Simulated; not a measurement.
# CeO2/CaF2: band offsets and transmission through a thin layer

Aim: the band alignment of CeO2/CaF2 and what a thin layer of the second crystal passes. The lead is CeO2 fluorite(111) and the layer set into it CaF2 fluorite(111), on a common net of side 3.861 Å (+0.0 % and -0.9 % against typed lattice constants near PBE's). Layer spacings come from each crystal relaxed along the normal on that net, and the joins take bond lengths estimated from both crystals. The first steps treat the bulk crystals alone.

Calculated with an electronic-structure code; PBE DFT, plane waves, PAW files, in the first sound run; inputs show where later runs differ.

## (1) The structure

It takes space group Fm-3m (No. 225, cubic). The conventional cell has a = 5.460 Å, b = 5.460 Å, c = 5.460 Å, α = 90.00°, β = 90.00°, γ = 90.00°. Nearest to O lie 4 Ce at 2.36 Å. Nearest to Ce lie 8 O at 2.36 Å. Farther neighbours and most contacts between anions are not listed.

## (2) Relaxing along the normal, strain 0.0001, crystal CeO2 fluorite(111)

The crystal is held to the common net and relaxed along the normal.

Contents of input.yaml:

```yaml
crystal:
  lattice:
    - [3.861, 0.0, 0.0]
    - [-1.9305, 3.343724084, 0.0]
    - [0.0, 0.0, 9.456659668]
  atoms:
    - { symbol: O, position: [0.0, 0.0, 0.0] }
    - { symbol: Ce, position: [0.3333333333, 0.6666666667, 0.0833333333] }
    - { symbol: O, position: [0.6666666667, 0.3333333333, 0.1666666667] }
    - { symbol: O, position: [0.3333333333, 0.6666666667, 0.3333333333] }
    - { symbol: Ce, position: [0.6666666667, 0.3333333333, 0.4166666667] }
    - { symbol: O, position: [0.0, 0.0, 0.5] }
    - { symbol: O, position: [0.6666666667, 0.3333333333, 0.6666666667] }
    - { symbol: Ce, position: [0.0, 0.0, 0.75] }
    - { symbol: O, position: [0.3333333333, 0.6666666667, 0.8333333333] }
kpoints:
  mp_grid: { grid: [8, 8, 4] }
scf:
  occupations: { method: fixed }
  max_iter: 120
hamiltonian:
  xc: pbe
output: {}
relax:
  f_tol: 0.01
  max_steps: 40
  cell: { fix: [a, b, angles] }
```

Started as:

```console
> dft run input.yaml --threads 4 --pin off --max-ram 10240MiB --backend cpu --events-out ev --progress --plain --runs-dir out
```

Numbers of over 12 decimals in the logs are rounded to 6 here.

Log:

```text
Engine: dft, aarch64-unknown-linux-gnu
Pseudopotentials: kind: paw
Pseudopotential: O, paw, valence charge 6, recommended cutoff 420 eV (normal), O.paw
Pseudopotential: Ce, paw, valence charge 12, recommended cutoff 420 eV (normal), Ce.paw
Functional definition: PBE
  parameter kappa = 0.804
  parameter beta = 0.066725
  exchange = pbe_x(kappa = kappa, mu = beta*pi^2/3)
  correlation = pbe_c(beta = beta)
Crystal: 9 atoms, lattice volume = 122.087 Å³
Basis set: ecut = 420 eV, 2431 PW (Γ), exchange–correlation on 54×54×128 points (8 copies of the dense FFT grid, shifted against one another)
Bands: 45, of which v1, the nominal top of the filled ones, is band 36 counted from 1 (35 counted from 0)
Symmetry: 36 space group operations
Space group: R-3m (ITA 166), of the structure as read, at distance tolerance 5.0e-5 Å
k-points: 35 of 256
Non-local potential: O, projectors of the file, l = 0: 2, l = 1: 2, l = 2: 1
Non-local potential: Ce, projectors of the file, l = 0: 3, l = 1: 2, l = 2: 2, l = 3: 3
PAW form: soft (Blöchl's): semilocal exchange-correlation on the pseudo side does not see the compensation charge
PAW one-centre angular grid: O, 110 points (default); XC on 64 Gauss nodes
PAW one-centre angular grid: Ce, 590 points (default); XC on 64 Gauss nodes
Initial density: superposition of atomic densities (neutral atoms: chi_scale 0, normalization atom), corrected by the library's trained network
Initial wavefunctions: pseudopotential atomic-orbital guess
Functional: x = pbe(κ = 0.804, μ = 0.219515), c = pbe(β = 0.066725)
SCF iter   1: F=—  HF=-23147.468660 eV  |F-HF|=—  |Δ(HF+E_count)|=         —  Δρ=4.43e-3  dr2=1.55e-2  ethr=1.77e-3  ⟨swp⟩=3.6  Hψ=6064  notcnv=0  defer=94
preconditioner: auto → Resta (q_TF=auto, 2.498 Å⁻¹)  ε∞=8.5  [insulator: Δε(μ)=1.941 eV  Ē_g=9.954 eV  n_scr=36 (ndim 8)  ℏωp=27.3 eV  f_vac=0.034  ε∞_Penn≈8.5]
SCF iter   2: F=—  HF=-23147.475644 eV  |F-HF|=—  |Δ(HF+E_count)|=   6.98e-3  Δρ=4.85e-3  dr2=2.90e-2  ethr=2.15e-5  ⟨swp⟩=3.3  Hψ=3408  notcnv=0  defer=223
SCF iter   3: F=—  HF=-23147.476321 eV  |F-HF|=—  |Δ(HF+E_count)|=   6.77e-4  Δρ=2.98e-3  dr2=1.05e-2  ethr=2.15e-5  ⟨swp⟩=3.7  Hψ=2803  notcnv=0  defer=226
SCF iter   4: F=—  HF=-23147.477485 eV  |F-HF|=—  |Δ(HF+E_count)|=   1.16e-3  Δρ=1.28e-3  dr2=2.05e-3  ethr=1.46e-5  ⟨swp⟩=2.2  Hψ=1993  notcnv=0  defer=232
SCF iter   5: F=—  HF=-23147.478145 eV  |F-HF|=—  |Δ(HF+E_count)|=   6.60e-4  Δρ=2.80e-4  dr2=9.85e-5  ethr=2.85e-6  ⟨swp⟩=2.0  Hψ=2244  notcnv=0  defer=234
SCF iter   6: F=—  HF=-23147.478292 eV  |F-HF|=—  |Δ(HF+E_count)|=   1.46e-4  Δρ=6.35e-5  dr2=4.58e-6  ethr=1.37e-7  ⟨swp⟩=2.0  Hψ=2786  notcnv=0  defer=235
SCF iter   7: F=—  HF=-23147.478296 eV  |F-HF|=—  |Δ(HF+E_count)|=   4.49e-6  Δρ=2.09e-5  dr2=3.43e-7  ethr=6.36e-9  ⟨swp⟩=2.1  Hψ=2713  notcnv=0  defer=235
SCF iter   8: F=-23147.478297 eV  HF=-23147.478297 eV  |F-HF|=2.39e-8  |Δ(HF+E_count)|=   5.92e-7  Δρ=2.72e-6  dr2=8.12e-9  ethr=1.39e-10  ⟨swp⟩=5.5  Hψ=6511  notcnv=0
SCF 1 converged in 8 iterations: F = -23147.478297 eV  dr2 = 8.12e-9
  greatest PAW one-centre occupation: 0.988 electrons in one spin orbital (limit 2), on the Ce atom at site 7 (counted from 0), in its partial waves of l = 0
relax step   1: F+E_penalty+E_count = -23147.47829673 eV  Δ(F+E_penalty+E_count) = +0.000e0 eV  max|allowed force component| = 1.192e-4 eV/Å  Δτ_max = 0.0000 Å  P = +0.397 GPa  Ω = 122.087 Å³  fix = [a, b, alpha, beta, gamma]  reactions: a +0.395, b +0.395 GPa  (8 SCF iters, dr2 threshold 1.00e-7 eV, accepted)
Crystal: 9 atoms, lattice volume = 122.373 Å³
Initial density: handed on by an earlier stage of this run
Initial wavefunctions: those handed on with the density
iter 1 solved again at ethr=9.04e-7 eV; its pass at ethr=3.10e-3 eV (dr2=6.51e-4 eV) is discarded
SCF iter   1: F=—  HF=-23147.477363 eV  |F-HF|=—  |Δ(HF+E_count)|=         —  Δρ=7.05e-4  dr2=5.21e-4  ethr=9.04e-7  ⟨swp⟩=3.0  Hψ=5913  notcnv=0  defer=49
automatic band count: iteration 1 solves 41 bands in place of 45: the levels show a gap, and the empty bands left out lie too high to hold charge; the band table lists the bands solved (type scf.n_extra_bands for more)
preconditioner: auto → Resta (q_TF=auto, 2.497 Å⁻¹)  ε∞=8.6  [insulator: Δε(μ)=1.890 eV  Ē_g=9.865 eV  n_scr=36 (ndim 8)  ℏωp=27.3 eV  f_vac=0.043  ε∞_Penn≈8.6]
SCF iter   2: F=—  HF=-23147.477400 eV  |F-HF|=—  |Δ(HF+E_count)|=   3.67e-5  Δρ=8.07e-4  dr2=9.24e-4  ethr=7.23e-7  ⟨swp⟩=3.7  Hψ=3131  notcnv=0  defer=94
SCF iter   3: F=—  HF=-23147.477301 eV  |F-HF|=—  |Δ(HF+E_count)|=   9.90e-5  Δρ=1.86e-4  dr2=4.32e-5  ethr=7.23e-7  ⟨swp⟩=2.5  Hψ=2101  notcnv=0  defer=96
SCF iter   4: F=—  HF=-23147.477336 eV  |F-HF|=—  |Δ(HF+E_count)|=   3.56e-5  Δρ=2.84e-5  dr2=1.16e-6  ethr=6.00e-8  ⟨swp⟩=3.0  Hψ=3022  notcnv=0  defer=53
SCF iter   5: F=-23147.477337 eV  HF=-23147.477337 eV  |F-HF|=1.50e-7  |Δ(HF+E_count)|=   8.97e-7  Δρ=1.11e-5  dr2=1.49e-7  ethr=5.64e-10  ⟨swp⟩=6.0  Hψ=6800  notcnv=0
SCF 2 converged in 5 iterations: F = -23147.477337 eV  dr2 = 1.49e-7
relax step   2: F+E_penalty+E_count = -23147.47733749 eV  Δ(F+E_penalty+E_count) = +9.592e-4 eV  max|allowed force component| = 2.150e-2 eV/Å  Δτ_max = 0.0023 Å  P = -0.027 GPa  Ω = 122.373 Å³  energy of the carried Pulay correction = -1.017e-3 eV  fix = [a, b, alpha, beta, gamma]  reactions: a +0.044, b +0.044 GPa  (5 SCF iters, dr2 threshold 4.06e-7 eV, accepted)
Crystal: 9 atoms, lattice volume = 122.263 Å³
iter 1 solved again at ethr=1.22e-7 eV; its pass at ethr=3.10e-3 eV (dr2=8.79e-5 eV) is discarded
SCF iter   1: F=—  HF=-23147.477872 eV  |F-HF|=—  |Δ(HF+E_count)|=         —  Δρ=2.82e-4  dr2=7.45e-5  ethr=1.22e-7  ⟨swp⟩=3.0  Hψ=5886  notcnv=0  defer=86
automatic band count: iteration 1 solves 41 bands in place of 45: the levels show a gap, and the empty bands left out lie too high to hold charge; the band table lists the bands solved (type scf.n_extra_bands for more)
preconditioner: auto → Resta (q_TF=auto, 2.498 Å⁻¹)  ε∞=8.6  [insulator: Δε(μ)=1.902 eV  Ē_g=9.878 eV  n_scr=36 (ndim 8)  ℏωp=27.3 eV  f_vac=0.042  ε∞_Penn≈8.6]
SCF iter   2: F=—  HF=-23147.477917 eV  |F-HF|=—  |Δ(HF+E_count)|=   4.46e-5  Δρ=3.06e-4  dr2=1.30e-4  ethr=1.03e-7  ⟨swp⟩=3.6  Hψ=3073  notcnv=0  defer=97
SCF iter   3: F=—  HF=-23147.477902 eV  |F-HF|=—  |Δ(HF+E_count)|=   1.44e-5  Δρ=6.64e-5  dr2=2.51e-6  ethr=1.03e-7  ⟨swp⟩=2.9  Hψ=2212  notcnv=0  defer=94
SCF iter   4: F=—  HF=-23147.477903 eV  |F-HF|=—  |Δ(HF+E_count)|=   3.85e-7  Δρ=1.07e-5  dr2=1.65e-7  ethr=3.49e-9  ⟨swp⟩=2.5  Hψ=2682  notcnv=0  defer=3
SCF iter   5: F=-23147.477903 eV  HF=-23147.477903 eV  |F-HF|=4.07e-8  |Δ(HF+E_count)|=   1.04e-7  Δρ=6.62e-6  dr2=6.05e-8  ethr=9.96e-11  ⟨swp⟩=6.1  Hψ=6872  notcnv=0
SCF 3 converged in 5 iterations: F = -23147.477903 eV  dr2 = 6.05e-8
relax step   3: F+E_penalty+E_count = -23147.47790276 eV  Δ(F+E_penalty+E_count) = -5.653e-4 eV  max|allowed force component| = 5.576e-3 eV/Å  Δτ_max = 0.0016 Å  P = +0.135 GPa  Ω = 122.263 Å³  energy of the carried Pulay correction = -6.279e-4 eV  fix = [a, b, alpha, beta, gamma]  reactions: a +0.181, b +0.181 GPa  (5 SCF iters, dr2 threshold 7.17e-8 eV, accepted)
[...]
relax step   4: F+E_penalty+E_count = -23147.47847242 eV  Δ(F+E_penalty+E_count) = -5.697e-4 eV  max|allowed force component| = 5.532e-3 eV/Å  Δτ_max = 0.0000 Å  P = +0.144 GPa  Ω = 122.263 Å³  fix = [a, b, alpha, beta, gamma]  reactions: a +0.187, b +0.187 GPa  stress off target by 6.03e-2 GPa on what of the cell is left free  SCF on the basis re-selected at this cell (its energy is not comparable with the rows above)  (6 SCF iters)
[...]
relax step   5: F+E_penalty+E_count = -23147.47839359 eV  Δ(F+E_penalty+E_count) = +7.884e-5 eV  max|allowed force component| = 1.593e-4 eV/Å  Δτ_max = 0.0005 Å  P = +0.107 GPa  Ω = 122.289 Å³  energy of the carried Pulay correction = -9.257e-5 eV  fix = [a, b, alpha, beta, gamma]  reactions: a +0.159, b +0.159 GPa  (5 SCF iters, dr2 threshold 9.08e-9 eV, accepted)
iter 1 solved again at ethr=6.96e-8 eV; its pass at ethr=3.10e-3 eV (dr2=5.01e-5 eV) is discarded
SCF iter   1: F=—  HF=-23147.478436 eV  |F-HF|=—  |Δ(HF+E_count)|=         —  Δρ=2.32e-6  dr2=2.96e-9  ethr=6.96e-8  ⟨swp⟩=3.9  Hψ=10739  notcnv=0  defer=220
eigensolver tolerance schedule: the retry pair's looser diagonalisation over-reported the residual by 16943.27 of it (diagonalisation noise at 0.61 of the residual, at the tolerance the schedule requests for it); recorded, not acted on — ethr = c·dr2/N_el stays at c = 1.0e-1
preconditioner: auto → Resta (q_TF=auto, 2.498 Å⁻¹)  ε∞=8.6  [insulator: Δε(μ)=1.900 eV  Ē_g=9.928 eV  n_scr=36 (ndim 8)  ℏωp=27.3 eV  f_vac=0.043  ε∞_Penn≈8.6]
SCF iter   2: F=—  HF=-23147.478478 eV  |F-HF|=—  |Δ(HF+E_count)|=   4.19e-5  Δρ=1.29e-6  dr2=1.84e-9  ethr=4.11e-12  ⟨swp⟩=4.0  Hψ=5138  notcnv=0  defer=52
SCF iter   3: F=—  HF=-23147.478478 eV  |F-HF|=—  |Δ(HF+E_count)|=   1.24e-9  Δρ=7.21e-7  dr2=7.34e-10  ethr=2.56e-12  ⟨swp⟩=2.6  Hψ=2221  notcnv=0  defer=52
SCF iter   4: F=—  HF=-23147.478478 eV  |F-HF|=—  |Δ(HF+E_count)|=  8.73e-10  Δρ=5.86e-7  dr2=3.60e-10  ethr=1.02e-12  ⟨swp⟩=2.0  Hψ=2201  notcnv=0  defer=52
SCF iter   5: F=—  HF=-23147.478478 eV  |F-HF|=—  |Δ(HF+E_count)|=  1.53e-10  Δρ=2.75e-7  dr2=1.04e-10  ethr=1.00e-12  ⟨swp⟩=2.0  Hψ=2124  notcnv=0  defer=52
SCF iter   6: F=-23147.478478 eV  HF=-23147.478478 eV  |F-HF|=0.00e0  |Δ(HF+E_count)|=  2.91e-11  Δρ=9.00e-8  dr2=1.06e-11  ethr=1.00e-12  ⟨swp⟩=4.4  Hψ=5459  notcnv=0
SCF 6 converged in 6 iterations: F = -23147.478478 eV  dr2 = 1.06e-11
relax step   6: F+E_penalty+E_count = -23147.47847807 eV  Δ(F+E_penalty+E_count) = -8.448e-5 eV  max|allowed force component| = 1.626e-4 eV/Å  Δτ_max = 0.0000 Å  P = +0.108 GPa  Ω = 122.289 Å³  fix = [a, b, alpha, beta, gamma]  reactions: a +0.159, b +0.159 GPa  stress off target by 5.20e-3 GPa on what of the cell is left free  SCF on the basis re-selected at this cell (its energy is not comparable with the rows above)  (6 SCF iters)
basis re-selected at this cell: Δ(F+E_penalty+E_count) = -8.448e-5 eV, ΔP = +0.001 GPa vs the last step (what re-selecting the basis moved, of the pressure what is left beyond the Pulay correction that the steps carried, after the strain that the cell walked since its last selection, with what the two solves' SCF thresholds leave and, on support functions, any second-order correction that the steps lacked; it is no m [...]
SCF converged after 6 iterations
Free energy (F): -23147.478478 eV
Harris-Foulkes:  -23147.478478 eV  (|F-HF|=0.00e0)
Internal energy: -23147.478478 eV  (E = F + TS)
E sigma→0 (E₀):  -23147.478478 eV
Fermi energy:    10.738070 eV
--- Per-component energies (eV) ---
  E_band       = 62.139360
  E_kinetic    = 2212.835714
  E_local      = -2822.466447  (includes V_loc(G=0)·N_el)
  E_nonlocal   = 96.100589
  E_hartree    = 1000.566840
  E_xc         = -1137.824109
  E_vxc        = -1340.415168  (∫ρ·V_xc dr)
  E_paw        = -17357.924635  (= ΣΔE_a)
  E_vpaw       = -85.063414  (= ΣTr[D̂ρ^β])
  E_aug_tail   = 0.014418  (compensation charges beyond the density's cutoff)
  E_ewald      = -5138.780848
  E_smearing   = -0.000000  (= −TS)
  E_closure    = -0.000000  (closes the sum)
  Σ components = -23147.478478   (vs F -23147.478478, Δ=0.00e0)
--- Forces (eV/Å), atoms counted from 1 ---
  atom   1  O     -0.00000000     0.00000000     0.00016263
  atom   2  Ce     0.00000000     0.00000000     0.00000000
  atom   3  O      0.00000000    -0.00000000    -0.00016263
  atom   4  O     -0.00000000     0.00000000     0.00016263
  atom   5  Ce     0.00000000     0.00000000    -0.00000000
  atom   6  O      0.00000000    -0.00000000    -0.00016263
  atom   7  O     -0.00000000     0.00000000     0.00016263
  atom   8  Ce    -0.00000000     0.00000000     0.00000000
  atom   9  O      0.00000000    -0.00000000    -0.00016263
  max |Σ_I F_I| component: 3.08e-17 eV/Å
--- Stress (GPa, compression-positive) ---
        0.158924       0.000000       0.000000
        0.000000       0.158924       0.000000
       -0.000000       0.000000       0.005198
  P = ⅓ Tr σ = 0.1077 GPa (1.077 kbar)
--- Relaxed structure (4 steps of the walk, 4 accepted, 2 SCFs on fresh bases) ---
  F+E_penalty+E_count = -23147.47847807 eV   max|allowed force component| = 1.626e-4 eV/Å   (the final SCF, on the basis selected at the relaxed cell)
  cell:  # Å, volume = 122.2891 Å³
    - [3.861000, 0, 0]
    - [-1.930500, 3.343724, 0]
    - [0, 0, 9.472343]
  atoms:
    - { symbol: O, position: [0, 0, -1.8924631252924465e-5] }
    - { symbol: Ce, position: [0.333333, 0.666667, 0.083333] }
    - { symbol: O, position: [0.666667, 0.333333, 0.166686] }
    - { symbol: O, position: [0.333333, 0.666667, 0.333314] }
    - { symbol: Ce, position: [0.666667, 0.333333, 0.416667] }
    - { symbol: O, position: [0, 0, 0.500019] }
    - { symbol: O, position: [0.666667, 0.333333, 0.666648] }
    - { symbol: Ce, position: [0, 0, 0.750000] }
    - { symbol: O, position: [0.333333, 0.666667, 0.833352] }
```

Elapsed: 18 s, on 4 threads of Arm Neoverse V2, shared host; peak memory 0.56 GiB; 66 s of CPU time.

Step by step:

| step | energy less that of the first step (eV) | largest force component (eV/Å) | pressure (GPa) | volume (Å³) |
| --- | --- | --- | --- | --- |
| 1 | 0.0000 | 0.0001 | 0.40 | 122.09 |
| 2 | 0.0010 | 0.0215 | -0.03 | 122.37 |
| 3 | 0.0004 | 0.0056 | 0.13 | 122.26 |
| 4* | -0.0002 | 0.0055 | 0.14 | 122.26 |
| 5 | -0.0001 | 0.0002 | 0.11 | 122.29 |
| 6* | -0.0002 | 0.0002 | 0.11 | 122.29 |

Relaxation steps marked * repeat the geometry before them on a plane-wave basis chosen anew for their cell, so energy and pressure can jump there.

Forces are held to the 36 operations that the run works with; a distortion that breaks them can't arise in this run.

| cell as run | before | after | change |
| --- | --- | --- | --- |
| a (Å) | 3.861 | 3.861 | -0.0 % |
| b (Å) | 3.861 | 3.861 | -0.0 % |
| c (Å) | 9.457 | 9.472 | +0.2 % |
| volume (Å³/atom) | 13.57 | 13.59 | +0.2 % |

This step gave:

- free energy: -23147.4785 eV
- Fermi energy: 10.74 eV
- pressure: 0.1077 GPa

## (3) Band edges, strain 0.0001, crystal CeO2 fluorite(111)

The band edges of this cell are searched, off the mesh as well.

Contents of input.yaml:

```yaml
crystal:
  lattice:
    - [3.861, 0.0, 0.0]
    - [-1.9305, 3.343724084, 0.0]
    - [0.0, 0.0, 9.4723434526]
  atoms:
    - { symbol: O, position: [0.0, 0.0, -1.89246e-05] }
    - { symbol: Ce, position: [0.3333333333, 0.6666666667, 0.0833333333] }
    - { symbol: O, position: [0.6666666667, 0.3333333333, 0.1666855913] }
    - { symbol: O, position: [0.3333333333, 0.6666666667, 0.3333144087] }
    - { symbol: Ce, position: [0.6666666667, 0.3333333333, 0.4166666667] }
    - { symbol: O, position: [0.0, 0.0, 0.5000189246] }
    - { symbol: O, position: [0.6666666667, 0.3333333333, 0.666647742] }
    - { symbol: Ce, position: [0.0, 0.0, 0.75] }
    - { symbol: O, position: [0.3333333333, 0.6666666667, 0.833352258] }
kpoints:
  mp_grid: { grid: [8, 8, 4] }
  band_path: { path: [VBM, CBM], npoints: 24 }
scf:
  occupations: { method: fixed }
  max_iter: 120
hamiltonian:
  xc: pbe
output:
  eigenvalues: true
checkpoint:
  write: CeO2.run
  compress: false
  write_wavefunctions: false
```

Log:

```text
[...]
Crystal: 9 atoms, lattice volume = 122.289 Å³
Basis set: ecut = 420 eV, 2431 PW (Γ)
Bands: 45, of which v1, the nominal top of the filled ones, is band 36 counted from 1 (35 counted from 0)
Symmetry: 36 space group operations
[...]
k-points: 35 of 256
[...]
SCF iter   1: F=—  HF=-23147.468956 eV  |F-HF|=—  |Δ(HF+E_count)|=         —  Δρ=4.44e-3  dr2=1.57e-2  ethr=1.77e-3  ⟨swp⟩=3.5  Hψ=6052  notcnv=0  defer=90
[...]
SCF iter   8: F=-23147.478609 eV  HF=-23147.478609 eV  |F-HF|=2.31e-8  |Δ(HF+E_count)|=   5.90e-7  Δρ=2.78e-6  dr2=8.93e-9  ethr=1.39e-10  ⟨swp⟩=8.9  Hψ=6315  notcnv=0
SCF 1 converged in 8 iterations: F = -23147.478609 eV  dr2 = 8.93e-9
[...]
NSCF: frozen V_eff on 34 k-points
[...]
SCF converged after 8 iterations
Free energy (F): -23147.478609 eV
[...]
Internal energy: -23147.478609 eV  (E = F + TS)
E sigma→0 (E₀):  -23147.478609 eV
Fermi energy:    10.738076 eV
[...]
--- Band table (eV; the first three rows and the last of 35) ---
  k-point 0: bands = [... 32 lower, 9.9610, 10.1688, 10.1688, 10.1695, 12.8441, 12.8441, 12.8441, 12.8441, ... 5 higher]
  k-point 1: bands = [... 32 lower, 10.0036, 10.1026, 10.1421, 10.1421, 12.7078, 12.8183, 12.8183, 12.8822, ... 5 higher]
  k-point 2: bands = [... 32 lower, 10.0761, 10.0761, 10.0761, 10.0761, 12.6376, 12.8098, 12.8098, 12.9175, ... 5 higher]
  k-point 34: bands = [... 32 lower, 9.9351, 10.4354, 10.4354, 10.5280, 12.6814, 12.7097, 12.7097, 12.8068, ... 5 higher]
```

The job ended after 16 s (4 threads; peak memory 0.53 GiB).

Numbers from this step:

```yaml
free_energy: -23147.4786 eV
gap_on_the_k_mesh: 1.900 eV
gap_on_path: 1.891 eV, by band count; negative where bands overlap
edge_places_on_path: 0, 0.9339 1/A along the path
```

The electronic bands at the labelled points (eV, zero at the Fermi level (highest filled level under fixed occupations); v1 is the highest filled band, c1 the lowest empty one):

| point | v4 | v3 | v2 | v1 | c1 | c2 | c3 | c4 |
| --- | --- | --- | --- | --- | --- | --- | --- | --- |
| VBM | -0.79 | -0.28 | -0.27 | 0.01 | 1.97 | 1.97 | 1.99 | 2.05 |
| halfway | -0.62 | -0.36 | -0.15 | -0.15 | 1.98 | 2.04 | 2.08 | 2.12 |
| CBM | -0.66 | -0.66 | -0.66 | -0.66 | 1.90 | 2.07 | 2.07 | 2.18 |

The searched edges give 1.89 eV, against 1.90 eV on the mesh.

[end of part 1 of 5]

[Logs are printed without paths, hosts, clocks, repeated set-up lines and the standing remarks that a program may print on its own settings, such as how far it seeks lower states.]

[Hosts, paths, dates, database ids (printed as entryN), source tags and the programs' standing remarks are cut or masked in the printed files.]
